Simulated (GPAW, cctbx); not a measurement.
# How far are the atoms of ZnPt3 from free atoms?

Question: by how much does bonding change the X-ray structure factors of ZnPt3, how firmly does DFT give the change, and what does a routine refinement make of it?

The structure was built from the Cu3Au structure type, with a starting volume within about 10 % of a database entry's, and then relaxed; it need not be the stable form. All numbers below are calculated.

**1. Find the equilibrium geometry**

The density hangs on the geometry, so cell and atoms are relaxed first, with the symmetry held. The cutoff is set higher than for the density because stress converges slowly with plane waves.

Settings: GPAW 26.7.0, PBE, 570 eV, 5×5×5 k-points, Fermi–Dirac width 0.1 eV, BFGS to 0.03 eV/Å.

```text
cell
1.0
     3.820247202    0.000000000    0.000000000
     0.000000000    3.820247202    0.000000000
     0.000000000    0.000000000    3.820247202
Zn Pt
1 3
Direct
0.000000000 0.000000000 0.000000000
0.000000000 0.500000000 0.500000000
0.500000000 0.000000000 0.500000000
0.500000000 0.500000000 0.000000000
```

```console
$ OMP_NUM_THREADS=1 mpirun -n 4 gpaw python run.py > gpaw.log
```

```text
BFGS:    0      -21.490805        1.948699
BFGS:    1      -21.631818        1.423890
BFGS:    2      -21.808267        0.162214
BFGS:    3      -21.810998        0.016614
cell  3.9298 3.9298 3.9298  90.00 90.00 90.00
volume 60.689 A^3, largest force 0.000 eV/A, largest stress 0.18 GPa
```

After 3 steps the volume has changed by +8.9 % and the energy by -0.320 eV; the largest stress left is 0.18 GPa. It took 45 s on 4 cores of Arm Neoverse N1 (shared host), peak memory 0.76 GiB.

Relaxed structure: Pm-3m (no. 221), a = 3.9298 Å, b = 3.9298 Å, c = 3.9298 Å, α = 90.00°, β = 90.00°, γ = 90.00°.

| atom | mult. | x | y | z |
| --- | --- | --- | --- | --- |
| Pt1 | 3 | 0 | 1/2 | 1/2 |
| Zn1 | 1 | 0 | 0 | 0 |

**2. The all-electron density**

X-rays see the whole electron density, so the PAW density is rebuilt with its core regions. Subtracting spherical free atoms from the same code cancels the cores and leaves the deformation density Δρ, the part due to bonding.

Settings: PBE, 450 eV, 6×6×6 k-points, Fermi–Dirac width 0.1 eV; primitive cell of 4 atoms.

```console
$ OMP_NUM_THREADS=1 mpirun -n 4 gpaw python run.py > gpaw.log
```

```text
|iter:   1|       0s |  -22.979821 | +0.40 |       |
|iter:   2|       1s |  -22.770846 | -1.77 | -1.23 |
|iter:   3|       2s |  -21.916969 | -1.18 | -1.26 |
...
|iter:   8|       6s |  -21.734815c| -5.56 | -3.71 |
|iter:   9|       6s |  -21.734825c| -6.36 | -4.21c|
|iter:  10|       7s |  -21.734826c| -7.75c| -4.77c|
```

```text
grid (40, 40, 40)  electrons 264.000  moved by bonding 1.078 e
deformation density beyond 0.5 A of the nuclei: max 0.189, min -0.266 e/A^3
atom        x       y       z   Voronoi charge  moment
Pt1    0.0000  0.5000  0.5000     -0.031       0.00
Pt2    0.5000  0.0000  0.5000     -0.031       0.00
Pt3    0.5000  0.5000  0.0000     -0.031       0.00
Zn4    0.0000  0.0000  0.0000      0.094       0.00
mean inner potential of superposed free atoms 30.260 V
total magnetic moment 0.000 muB
```

Deformation density in a plane through the shortest contact of the Pt atom at the origin, in 0.01 e/Å³ (clipped at ±99); x from -1.6 to 4.4 Å, y from 2.4 down to -2.4 Å:

```text
  3   3  -3  -2   .  21  -1   3   3  -1  21   .  -2  -3   3   3
  2   2   0  -3 -13   0   0   2   2   0   0 -13  -3   0   2   2
  2   2   2   3   2   3   2   2   2   2   3   2   3   2   2   2
  2   2   2   3   3   3   2   2   2   2   3   3   3   2   2   2
  2   2   0  -3 -12  -1   0   2   2   0  -1 -12  -3   0   2   2
  3   3  -3  -1   .  20  -1   3   3  -1  20   .  -1  -3   3   3
  2   3 -12   .   .   . -12   3   3 -12   .   .   . -12   3   2
  3   3  -1  19   .  -1  -3   3   3  -3  -1   .  19  -1   3   3
  2   2   0  -1 -12  -3   0   2   2   0  -3 -12  -1   0   2   2
  2   2   2   3   3   3   2   2   2   2   3   3   3   2   2   2
  2   2   2   3   2   3   2   2   2   2   3   2   3   2   2   2
  2   3   0   0 -13  -3   0   2   2   0  -3 -13   0   0   3   2
  3   3  -1  20   .  -1  -3   3   3  -3  -1   .  20  -1   3   3
```

Atoms in or within 0.15 Å of the plane: Pt (0.0, 0.0), Pt (2.8, 0.0) Å. Dots mark points within about 0.45 Å of a nucleus; large values next to them are atomic features.

Pt gains most (-0.03 e) and Zn loses most (+0.09 e), as electronegativity suggests. Along the shortest contact from the Pt atom at the map's origin, Pt–Pt at 2.78 Å, Δρ is +0.05 e/Å³ at the midpoint: little piles up between the atoms, as is usual in a metallic crystal, which this run finds. At the midpoints of other shortest contacts it is +0.03 (Pt–Zn, 2.78 Å) e/Å³. Point values carry grid noise of about 0.01 e/Å³. The run needed 10 iterations, 17 s.

**3. From the density to structure factors**

The Fourier components of Δρ, added to those of the free atoms, give the static X-ray structure factors; the Mott–Bethe relation turns them into the Fourier components V of the potential that fast electrons feel.

```text
static structure factors of the conventional cell: F in electrons, V (Mott-Bethe) in volts
   h  k  l      d  |F| table  |F| free   |F| DFT   change   |V| free  |V| DFT  change %
   0  1  0  3.9298    45.174    45.098    45.135    0.038     3.385    3.341     -1.3
   0  1  1  2.7788    42.899    42.903    42.891   -0.013     2.972    2.980      0.3
   1  1  1  2.2689   217.484   217.259   216.680   -0.579    18.172   18.397      1.2
   0  2  0  1.9649   208.292   207.992   207.532   -0.460    16.331   16.465      0.8
   0  2  1  1.7575    38.466    38.538    38.510   -0.028     2.207    2.214      0.3
   1  2  1  1.6043    37.448    37.509    37.414   -0.095     2.039    2.058      0.9
   0  2  2  1.3894   182.118   181.843   181.883    0.040    11.978   11.972     -0.0
   1  2  2  1.3099    35.066    35.109    35.052   -0.058     1.671    1.678      0.4
   0  3  0  1.3099    35.066    35.109    35.001   -0.109     1.671    1.685      0.8
   0  3  1  1.2427    34.423    34.467    34.497    0.030     1.578    1.575     -0.2
   1  3  1  1.1849   168.471   168.374   168.540    0.167    10.139   10.122     -0.2
   2  2  2  1.1344   164.632   164.581   164.664    0.083     9.663    9.655     -0.1
   0  3  2  1.0899    32.795    32.840    32.829   -0.011     1.360    1.361      0.1
   1  3  2  1.0503    32.329    32.372    32.404    0.032     1.302    1.299     -0.2
```

The largest X-ray change is -0.58 e on 111, 0.3 % of |F|. For electrons V goes as (Z − F)/g², so a change of F counts against Z − F, which is small at low angle and wherever the atoms' terms cancel: |V| of 010 moves by -1.3 % (3.38 to 3.34 V) against +0.1 % in |F|. The tabulated Hartree–Fock atoms differ from the free DFT atoms by up to 0.30 e, so the choice of reference atom matters too.

**4. How cheap can the run be?**

Cutoff and k-mesh: one is changed at a time, to find what the result needs.

```
         run  ΔF 111 (e)  ΔF 020 (e)  ΔF 131 (e)  q(Pt) (e)  moved (e)  time
450 eV 6×6×6      -0.579      -0.460      +0.167     -0.031      1.078  17 s
250 eV 6×6×6      -0.625      -0.493      +0.240     -0.029      1.216  20 s
350 eV 6×6×6      -0.586      -0.465      +0.179     -0.031      1.067  18 s
750 eV 6×6×6      -0.579      -0.460      +0.167     -0.031      1.052  29 s
450 eV 2×2×2      -0.682      -0.435      +0.197     -0.020      1.278  12 s
450 eV 3×3×3      -0.554      -0.460      +0.157     -0.034      1.049  11 s
```

Within 0.01 e of the base on all three: 750 eV 6×6×6. The largest error, 0.103 e, comes with 450 eV 2×2×2. The moved charge is off by up to 19 % among these runs. Times are from shared hosts.

**5. Refining ordinary atoms against data with bonding**

Routine crystallography fits spherical atoms. To see the bias, intensities are simulated from tabulated atoms plus the DFT change ΔF, so that bonding alone can misfit (2800 reflections of the full sphere, merged to the counts below, to 0.45 Å, 1 % proportional noise plus counting noise, assumed isotropic U as listed, Δρ smeared by the mean U) and refined with cctbx over different ranges.

| range | data | R1 | GooF | U Pt1 (true 0.0023) | U Zn1 (true 0.0033) | largest shift (Å) | Δρ max, min (e/Å³) |
| --- | --- | --- | --- | --- | --- | --- | --- |
| all data | 101 | 0.0019 | 0.92 | 0.0023 | 0.0033 | 0.0000 | 0.42, -0.46 |
| low resolution, d > 0.84 | 22 | 0.0016 | 0.94 | 0.0022 | 0.0031 | 0.0000 | 0.10, -0.20 |
| high order, d < 0.75 | 71 | 0.0018 | 0.83 | 0.0023 | 0.0033 | 0.0000 | 0.28, -0.36 |
| occupancies free, d > 0.7 | 33 | 0.0016 | 0.98 | 0.0022 | 0.0031 | 0.0000 | 0.21, -0.31 |

With all data GooF is 0.92, so at this noise the bonding hardly shows; the top residual peak lies 1.96 Å from Pt and 1.96 Å from Pt. No U is off by more than 3 s.u. at low resolution. Symmetry fixes every coordinate, so the shifts are zero by construction. With Pt1 held at 1 and the scale free, the other occupancies refine to Zn1 1.000(0.003), within three s.u. of full.

**6. Answer**

Bonding moves 1.08 e in the primitive cell of ZnPt3 and changes the structure factors of the conventional cell in the table above by at most 0.58 e (111, 0.3 %), and among reflections above 2 % of the strongest by up to 0.3 % (030). The shortest bond, Pt–Pt, has Δρ = +0.05 e/Å³ at its midpoint, with no localised bond charge. Within 0.01 e of the base on all three: 750 eV 6×6×6. The largest error, 0.103 e, comes with 450 eV 2×2×2. The moved charge is off by up to 19 % among these runs. With all data GooF is 0.92, so at this noise the bonding hardly shows. Limits: static density, frozen cores, no spin–orbit coupling.

[Outputs are excerpts: Python notices, other lines and further rows are left out; steps that failed or that the build refused (PBEsol, TPSS) are not shown.]

[Logs are printed without paths, hosts, clocks, repeated set-up lines and the standing remarks that a program may print on its own settings, such as how far it seeks lower states.]
